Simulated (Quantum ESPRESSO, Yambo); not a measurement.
# Excitons of GaN (honeycomb monolayer): kernels and approximations, part 3 of 4

Wanted: excitons and ε₂ of GaN (honeycomb monolayer), with cost.

Quantum ESPRESSO 7.5 and Yambo 5.3.0; PBE and many-body steps on it, plane waves. Known limits of the many-body steps: not at the basis limit; exchange with frozen shells missing; no spin-orbit coupling; bindings not settled in the k mesh.

So far. Step 10 (Finite momentum (q 3)): The lowest state lies at 3.243 eV.

### Step 11. RPA with local fields (no direct term)

Level of this step: Bethe-Salpeter equation on PBE with a scissors shift, plane waves, norm-conserving pseudopotentials (Yambo).

The input, bse8.in:

```
optics
bss
bse
em1s
dipoles
rim_cut
rim_w
RandQpts= 3000000
RandGvec= 100 RL
CUTGeo= "slab z"
RandGvecW= 9 RL
Chimod= "HARTREE"
BSKmod= "HARTREE"
BSEmod= "resonant"
BSSmod= "h"
BSENGexx= 30 Ry
BSENGBlk= 6 Ry
% BSEQptR
 1 | 1 |
%
% BSEBands
 7 | 12 |
%
% BEnRange
 0 | 9 | eV
%
% BDmRange
 0.1 | 0.1 | eV
%
BEnSteps= 181
% BLongDir
 1 | 0 | 0 |
%
% BndsRnXs
 1 | 36 |
%
NGsBlkXs= 6 Ry
% LongDrXs
 1 | 1 | 0 |
%
% KfnQP_E
 1.411 | 1.0 | 1.0 |
%
BSHayTrs= -0.02
```

Started as:

```sh
OMP_NUM_THREADS=1 mpirun -n 8 yambo -F bse8.in -J bse8,bse2_W -C bse8 > bse8.log
```

What it wrote:

```text
 Yambo, version 5.3.0

 [02] CORE Variables Setup
 =========================

  [... cell, symmetries and grids as in the set-up ...]

  [02.05] Energies & Occupations
  ==============================

  [X] === General ===
  [X] Electronic Temperature                        :  0.000000  0.000000 [eV K]
  [X] Bosonic    Temperature                        :  0.000000  0.000000 [eV K]
  [X] Finite Temperature mode                       : no
  [X] El. density                                   :  0.14382E+24 [cm-3]
[...]
Found compatible q grid: 2D
    q_min[ 1 ]:  0.11111      0.66691E-11   0.0000     [rlu]
     0.111111  0.055556  0.000000 [iku]
    q_min[ 2 ]:  0.34085E-17  0.11111       0.0000     [rlu]
    -0.39933E-11  0.11111       0.0000     [iku]
    G-vectors :   9

    [09.01.05.02] Main kernel loop
    ==============================

   [09.01.06] BSE solver(s) @q1
   ============================

   [09.01.07] Haydock Solver in the optics basis @q1 using the hermitian scheme
   ============================================================================

   Accuracy (requested)      : -0.020000 [o/o]
   Iterations                :   62

 [12] Game Over & Game summary
```

This step gave:

```yaml
transitions_in_the_window: 729
direct_gap_of_the_transition_levels: 3.918 eV
```

### Step 12. Bands beyond the database

The input, bse9.in:

```
optics
bss
bse
em1s
dipoles
rim_cut
rim_w
RandQpts= 3000000
RandGvec= 100 RL
CUTGeo= "slab z"
RandGvecW= 9 RL
Chimod= "HARTREE"
BSKmod= "SEX"
BSEmod= "resonant"
BSSmod= "d"
BSENGexx= 30 Ry
BSENGBlk= 6 Ry
% BSEQptR
 1 | 1 |
%
% BSEBands
 9 | 87 |
%
% BEnRange
 0 | 7 | eV
%
% BDmRange
 0.1 | 0.1 | eV
%
BEnSteps= 141
% BLongDir
 1 | 0 | 0 |
%
% BndsRnXs
 1 | 36 |
%
NGsBlkXs= 6 Ry
% LongDrXs
 1 | 1 | 0 |
%
% KfnQP_E
 1.411 | 1.0 | 1.0 |
%
WRbsWF
```

Started as:

```sh
OMP_NUM_THREADS=1 mpirun -n 8 yambo -F bse9.in -J bse9,bse2_W -C bse9 > bse9.log
```

What it wrote:

```text
 Yambo, version 5.3.0

 [02] CORE Variables Setup
 =========================

  [... cell, symmetries and grids as in the set-up ...]

  [02.05] Energies & Occupations
  ==============================

  [X] === General ===
  [X] Electronic Temperature                        :  0.000000  0.000000 [eV K]
  [X] Bosonic    Temperature                        :  0.000000  0.000000 [eV K]
  [X] Finite Temperature mode                       : no
  [X] El. density                                   :  0.14382E+24 [cm-3]
  [X] Fermi Level                                   : -2.450325 [eV]

  [X] === Gaps and Widths ===
  [X] Conduction Band Min                           :  2.174299 [eV]
  [X] Valence Band Max                              :  0.000000 [eV]
  [X] Filled Bands                                  :   9
  [X] Empty Bands                                   :   10   67
  [X] Direct Gap                                    :  2.507032 [eV]
  [X] Direct Gap localized at k                     :  1
  [X] Indirect Gap                                  :  2.174299 [eV]
  [X] Indirect Gap between kpts                     :  12   1
  [X] Last valence band width                       :  1.345554 [eV]
  [X] 1st conduction band width                     :  3.094316 [eV]

 [03] Transferred momenta grid and indexing
 ==========================================

 IBZ Q-points                                      :  12
 BZ  Q-points                                      :   81

 K/Q-points units:
 rlu = crystal or reduced units; cc = cartesian coordinates; iku = interal k-units

 Q [ 1]         [rlu]:  0.000000  0.000000  0.000000
 Q [ 2]         [rlu]: -0.34085E-17  0.11111       0.0000
 Q [ 3]         [rlu]: -0.68169E-17  0.22222       0.0000
[...]
[K+QP] Finite Temperature mode                    : no
  [K+QP] El. density                                :  0.14382E+24 [cm-3]
  [K+QP] Fermi Level                                :  0.000000 [eV]

  [K+QP] === Gaps and Widths ===
  [K+QP] Conduction Band Min                        :  3.585299 [eV]
  [K+QP] Valence Band Max                           :  0.000000 [eV]
  [K+QP] Filled Bands                               :   9
  [K+QP] Empty Bands                                :   10   67
  [K+QP] Direct Gap                                 :  3.918032 [eV]
  [K+QP] Direct Gap localized at k                  :  1
  [K+QP] Indirect Gap                               :  3.585299 [eV]
  [K+QP] Indirect Gap between kpts                  :  12   1
  [K+QP] Last valence band width                    :  1.345554 [eV]
  [K+QP] 1st conduction band width                  :  4.505316 [eV]

  [coarse-grid] Minimum Bare Gap        [ev]:  2.174299
  [coarse-grid] Minimum Gap Correction  [ev]:  1.411000

  Eqp @ K [ 1]
  -15.24938 -13.55681 -13.55681 -13.20128 -13.20128 -12.48842  -2.56010  -0.33273
   -0.33273   3.58530   6.26792   6.46539   7.88651   8.54032  11.17678  11.43461
   12.35349  12.35349  15.90104  16.02009  17.63196  21.02071  21.02071  21.29887
  Eqp @ K [ 2]
[...]
Eqp @ K [ 3]
[...]
Eqp @ K [ 8]
[...]
Eqp @ K [ 9]
[...]
0.00000   7.90766  10.20915  11.70817  12.15284  13.05155  14.00630  14.24403
   14.49880  14.90506  14.90841  15.43346  14.28625  14.59093  15.36097  15.36439

 [07] Dipoles
 ============

  [07.01] Setup: observables and procedures
  =========================================

  [WARNING] [r,Vnl^pseudo] included in position and velocity dipoles.

  [WARNING] In case H contains other non local terms, these are neglected

 [08] Static Dielectric Matrix
 =============================

 [RD./bse2_W//ndb.em1s_fragment_1]-----------------------------------------------

[ERROR] STOP signal received while in[09.01.03] Loading Dipoles @q1
[ERROR] [DIP] Header not correct or missing while reading dipoles
```

The run stopped with an error.

The program's words: [ERROR] STOP signal received while in[09.01.03] Loading Dipoles @q1 [ERROR] [DIP] Header not correct or missing while reading dipoles

The fault put into this input: bands beyond the database.

### Step 13. Empty states on the mesh, 12×12×1 mesh, 23 bands

This step: Quantum ESPRESSO 7.5; DFT, PBE, plane waves, norm-conserving pseudopotentials.

The input, pw.in:

```
&control
  calculation = 'nscf'
  prefix = 'x'
  outdir = 'o'
  pseudo_dir = 'pseudo'
/
&system
  ibrav = 0
  nat = 2
  ntyp = 2
  ecutwfc = 72.0
  nbnd = 23
  force_symmorphic = .true.
/
&electrons
  conv_thr = 1e-9
  electron_maxstep = 80
  diago_full_acc = .true.
  diago_thr_init = 5e-6
/
ATOMIC_SPECIES
  Ga 69.723 Ga.upf
  N 14.007 N.upf
CELL_PARAMETERS angstrom
  3.2128946138 0.0000000001 0.0000000000
  -1.6064473069 2.7824483552 0.0000000000
  0.0000000000 0.0000000000 14.0000000000
ATOMIC_POSITIONS crystal
  Ga 0.3333333333 0.6666666667 0.5000398363
  N 0.6666666667 0.3333333333 0.4999601637
K_POINTS automatic
  12 12 1 0 0 0
```

Started as:

```sh
OMP_NUM_THREADS=1 mpirun -n 8 pw.x -nk 4 -in pw.in > pw.out
```

What it wrote:

```text
[banner, memory and clock lines left out]
Program PWSCF v.7.5 starts

     Atomic positions and unit cell read from directory:
     o/x.save/

     Message from routine setup:
     using ibrav=0 with symmetry is DISCOURAGED, use correct ibrav instead

     bravais-lattice index     =            0
     lattice parameter (alat)  =       6.0715  a.u.
     unit-cell volume          =     844.5945 (a.u.)^3
     number of atoms/cell      =            2
     number of atomic types    =            2
     number of electrons       =        18.00
[...]
-2.9230   0.1781   2.4928   2.7748   4.1933   4.7217   7.4594   7.5845
     8.0008   8.7809  12.0118  12.3130  14.6126  15.4717  16.2814

          k =-0.0000 0.1925 0.0000 (  8702 PWs)   bands (ev):

   -17.5244 -15.9814 -15.9357 -15.6820 -15.6559 -14.8003  -4.6346  -4.5849
    -3.2841   0.9645   2.7137   3.2449   4.6532   4.8346   7.1290   7.6469
     7.9492   9.5717  11.8003  12.7161  13.7521  15.2034  15.3809

          k =-0.0000 0.2887 0.0000 (  8718 PWs)   bands (ev):

     [... further k-points ...]

     highest occupied, lowest unoccupied level (ev):    -2.4503   -0.2760

     XML data file, pseudopotentials, collected wavefunctions
```

The job ended after 4.1 s (8 MPI ranks; peak memory 0.45 GiB).

This step gave:

```
gap                                                           : 2.174 eV
k of the valence top                                          : 0.3333, 0.3333, 0
k of the conduction bottom                                    : 0, 0, 0
least direct gap                                              : 2.507 eV
k points computed                                             : 19
lowest point of the top converged band, above the valence top : 13.95 eV
```

On this mesh the gap is 2.174 eV.

### Step 14. Conversion and set-up

This step: Yambo 5.3.0; conversion and set-up on PBE, plane waves, norm-conserving pseudopotentials.

Started as:

```sh
(cd o/x.save; p2y > p2y.log; mv SAVE ../..); yambo > setup.log
```

What it wrote:

```text
 Yambo, version 5.3.0

 [02] CORE Variables Setup
 =========================

  [02.01] Unit cells
  ==================

  Cell kind             :  HCP
  Atoms in the cell     :  Ga  N
  number of Ga atoms    :  1
  number of N  atoms    :  1

  List of atomic masses
  Mass of Ga    :  69.72300
  Mass of N     :  14.00700

  List of atomic coordinates    : [cc]
  Ga1       : -0.30357E-09   3.5054       13.229      order 1
  N1       :   3.03575   1.75269  13.22703  order 2

  Alat factors          :   6.07149   5.25807  26.45617 [a.u.]
  Direct lattice volume :  844.5945 [a.u.]
[...]
rlu = crystal or reduced units; cc = cartesian coordinates; iku = interal k-units

 Q [ 1]         [rlu]:  0.000000  0.000000  0.000000
 Q [ 2]         [rlu]: -0.25564E-17  0.83333E-01   0.0000
 Q [ 3]         [rlu]: -0.51127E-17  0.16667       0.0000
[...]
Q [ 8]         [rlu]:  0.083333  0.083333  0.000000
 Q [ 9]         [rlu]:  0.083333  0.166667  0.000000
 Q [10]         [rlu]:  0.083333  0.250000  0.000000
     [... 7 further rows ...]
 Q [18]         [rlu]:  0.250000  0.333333  0.000000
 Q [19]         [rlu]:  0.333333  0.333333  0.000000

  [03.01] X indexes
  =================

   [03.01.01] Sigma indexes
   ========================

 [06] Game Over & Game summary
```

### Step 15. k mesh (12×12×1)

This step: Bethe-Salpeter equation on PBE with a scissors shift, plane waves, norm-conserving pseudopotentials.

The input, bse10.in:

```
optics
bss
bse
em1s
dipoles
rim_cut
rim_w
RandQpts= 3000000
RandGvec= 100 RL
CUTGeo= "slab z"
RandGvecW= 9 RL
Chimod= "HARTREE"
BSKmod= "SEX"
BSEmod= "resonant"
BSSmod= "d"
BSENGexx= 30 Ry
BSENGBlk= 4 Ry
% BSEQptR
 1 | 1 |
%
% BSEBands
 7 | 12 |
%
% BEnRange
 0 | 8 | eV
%
% BDmRange
 0.1 | 0.1 | eV
%
BEnSteps= 161
% BLongDir
 1 | 0 | 0 |
%
% BndsRnXs
 1 | 23 |
%
NGsBlkXs= 4 Ry
% LongDrXs
 1 | 1 | 0 |
%
% KfnQP_E
 1.411 | 1.0 | 1.0 |
%
WRbsWF
```

Started as:

```sh
OMP_NUM_THREADS=1 mpirun -n 8 yambo -F bse10.in -J bse10 -C bse10 > bse10.log
```

What it wrote:

```text
 Yambo, version 5.3.0

 [02] CORE Variables Setup
 =========================

  [... cell, symmetries and grids as in the set-up ...]

  [02.05] Energies & Occupations
  ==============================

  [X] === General ===
  [X] Electronic Temperature                        :  0.000000  0.000000 [eV K]
  [X] Bosonic    Temperature                        :  0.000000  0.000000 [eV K]
  [X] Finite Temperature mode                       : no
  [X] El. density                                   :  0.14382E+24 [cm-3]
[...]
< -Wc [G = 7,G`=0] >-0.203546E-4  0.00000 * < -Wc [G = 8,G`=0] > 0.101523E-5  0.00000
     < -Wc [G = 9,G`=0] > 0.101523E-5  0.00000

    [09.01.05.04] Screened interaction header I/O
    =============================================

    [09.01.05.05] Main kernel loop
    ==============================

    [09.01.05.06] Wave-Function Phases
    ==================================

    [BSE] WF phases found       :  89.61988 [o/o]

   [09.01.06] BSE solver(s) @q1
   ============================

   [SLK-Digonalization]  Pools        :  2
   [SLK-Digonalization]  BLACS grid   :  2  2

   [09.01.07] Diago Solver @q1
   ===========================

 [12] Game Over & Game summary
```

This step gave:

| Item | Value |
| --- | --- |
| transitions in the window | 1296 |
| direct gap of the transition levels | 3.918 eV |
| lowest state | 2.699 eV |
| first strong exciton (over a fiftieth of the strongest listed) | 2.699 eV |
| binding of the lowest state below the direct gap | 1.219 eV |

The lowest state lies at 2.699 eV, 1.219 eV under the direct gap.

### Step 16. Empty states on the mesh, 12×12×1 mesh, 23 bands

This step: Quantum ESPRESSO 7.5; DFT, PBE, plane waves, norm-conserving pseudopotentials.

pw.in is that of step 13.

Started as:

```sh
OMP_NUM_THREADS=1 mpirun -n 8 pw.x -nk 4 -in pw.in > pw.out
```

What it wrote:

```text
[banner, memory and clock lines left out]
Program PWSCF v.7.5 starts

     Atomic positions and unit cell read from directory:
     o/x.save/

     Message from routine setup:
     using ibrav=0 with symmetry is DISCOURAGED, use correct ibrav instead

     bravais-lattice index     =            0
     lattice parameter (alat)  =       6.0715  a.u.
     unit-cell volume          =     844.5945 (a.u.)^3
     number of atoms/cell      =            2
     number of atomic types    =            2
     number of electrons       =        18.00
[...]
-2.9230   0.1781   2.4928   2.7748   4.1933   4.7217   7.4594   7.5845
     8.0008   8.7809  12.0118  12.3130  14.6126  15.4717  16.2814

          k =-0.0000 0.1925 0.0000 (  8702 PWs)   bands (ev):

   -17.5244 -15.9814 -15.9357 -15.6820 -15.6559 -14.8003  -4.6346  -4.5849
    -3.2841   0.9645   2.7137   3.2449   4.6532   4.8346   7.1290   7.6469
     7.9492   9.5717  11.8003  12.7161  13.7521  15.2034  15.3809

          k =-0.0000 0.2887 0.0000 (  8718 PWs)   bands (ev):

     [... further k-points ...]

     highest occupied, lowest unoccupied level (ev):    -2.4503   -0.2760

     XML data file, pseudopotentials, collected wavefunctions
```

Wall time 4.1 s (8 MPI ranks); peak memory 0.45 GiB; 32 s of CPU time.

This step gave:

```yaml
gap: 2.174 eV
k_of_the_valence_top: 0.3333, 0.3333, 0
k_of_the_conduction_bottom: 0, 0, 0
least_direct_gap: 2.507 eV
k_points_computed: 19
lowest_point_of_the_top_converged_band_above_the_valence_top: 13.95 eV
```

On this mesh the gap is 2.174 eV.

### Step 17. Conversion and set-up

This step: Yambo 5.3.0; conversion and set-up on PBE, plane waves, norm-conserving pseudopotentials.

Started as:

```sh
(cd o/x.save; p2y > p2y.log; mv SAVE ../..); yambo > setup.log
```

What it wrote:

```text
 Yambo, version 5.3.0

 [02] CORE Variables Setup
 =========================

  [02.01] Unit cells
  ==================

  Cell kind             :  HCP
  Atoms in the cell     :  Ga  N
  number of Ga atoms    :  1
  number of N  atoms    :  1

  List of atomic masses
  Mass of Ga    :  69.72300
  Mass of N     :  14.00700

  List of atomic coordinates    : [cc]
  Ga1       : -0.30357E-09   3.5054       13.229      order 1
  N1       :   3.03575   1.75269  13.22703  order 2

  Alat factors          :   6.07149   5.25807  26.45617 [a.u.]
  Direct lattice volume :  844.5945 [a.u.]
[...]
rlu = crystal or reduced units; cc = cartesian coordinates; iku = interal k-units

 Q [ 1]         [rlu]:  0.000000  0.000000  0.000000
 Q [ 2]         [rlu]: -0.25564E-17  0.83333E-01   0.0000
 Q [ 3]         [rlu]: -0.51127E-17  0.16667       0.0000
[...]
Q [ 8]         [rlu]:  0.083333  0.083333  0.000000
 Q [ 9]         [rlu]:  0.083333  0.166667  0.000000
 Q [10]         [rlu]:  0.083333  0.250000  0.000000
     [... 7 further rows ...]
 Q [18]         [rlu]:  0.250000  0.333333  0.000000
 Q [19]         [rlu]:  0.333333  0.333333  0.000000

  [03.01] X indexes
  =================

   [03.01.01] Sigma indexes
   ========================

 [06] Game Over & Game summary
```

### Step 18. k mesh (12×12×1)

This step: Bethe-Salpeter equation on PBE with a scissors shift, plane waves, norm-conserving pseudopotentials.

The input, bse11.in:

```
optics
bss
bse
em1s
dipoles
rim_cut
rim_w
RandQpts= 3000000
RandGvec= 100 RL
CUTGeo= "slab z"
RandGvecW= 9 RL
Chimod= "HARTREE"
BSKmod= "SEX"
BSEmod= "resonant"
BSSmod= "h"
BSENGexx= 30 Ry
BSENGBlk= 4 Ry
% BSEQptR
 1 | 1 |
%
% BSEBands
 8 | 10 |
%
% BEnRange
 0 | 7 | eV
%
% BDmRange
 0.1 | 0.1 | eV
%
BEnSteps= 141
% BLongDir
 1 | 0 | 0 |
%
% BndsRnXs
 1 | 23 |
%
NGsBlkXs= 4 Ry
% LongDrXs
 1 | 1 | 0 |
%
% KfnQP_E
 1.411 | 1.0 | 1.0 |
%
BSHayTrs= -0.02
```

Started as:

```sh
OMP_NUM_THREADS=1 mpirun -n 8 yambo -F bse11.in -J bse11 -C bse11 > bse11.log
```

What it wrote:

```text
 Yambo, version 5.3.0

 [02] CORE Variables Setup
 =========================

  [... cell, symmetries and grids as in the set-up ...]

  [02.05] Energies & Occupations
  ==============================

  [X] === General ===
  [X] Electronic Temperature                        :  0.000000  0.000000 [eV K]
  [X] Bosonic    Temperature                        :  0.000000  0.000000 [eV K]
  [X] Finite Temperature mode                       : no
  [X] El. density                                   :  0.14382E+24 [cm-3]
[...]
< -Wc [G = 9,G`=0] > 0.101523E-5  0.00000

    [09.01.05.04] Screened interaction header I/O
    =============================================

    [09.01.05.05] Main kernel loop
    ==============================

    [09.01.05.06] Wave-Function Phases
    ==================================

    [BSE] WF phases found       :  88.01170 [o/o]

   [09.01.06] BSE solver(s) @q1
   ============================

   [09.01.07] Haydock Solver in the optics basis @q1 using the hermitian scheme
   ============================================================================

   Accuracy (requested)      : -0.020000 [o/o]
   Iterations                :  27

 [12] Game Over & Game summary
```

This step gave:

| Quantity | Value |
| --- | --- |
| transitions in the window | 288 |
| direct gap of the transition levels | 3.918 eV |

(Continued in part 4 of 4.)

[Paths, hosts, dates, memory and timing lines, banners, echoed tables and standing remarks are left out of the program output.]

[Logs are printed without paths, hosts, clocks, repeated set-up lines and the standing remarks that a program may print on its own settings, such as how far it seeks lower states.]

[Runs of the session that timed out or met a known fault of the program may be left out.]

[Hosts, paths, dates, database ids (printed as entryN), source tags and the programs' standing remarks are cut or masked in the printed files.]
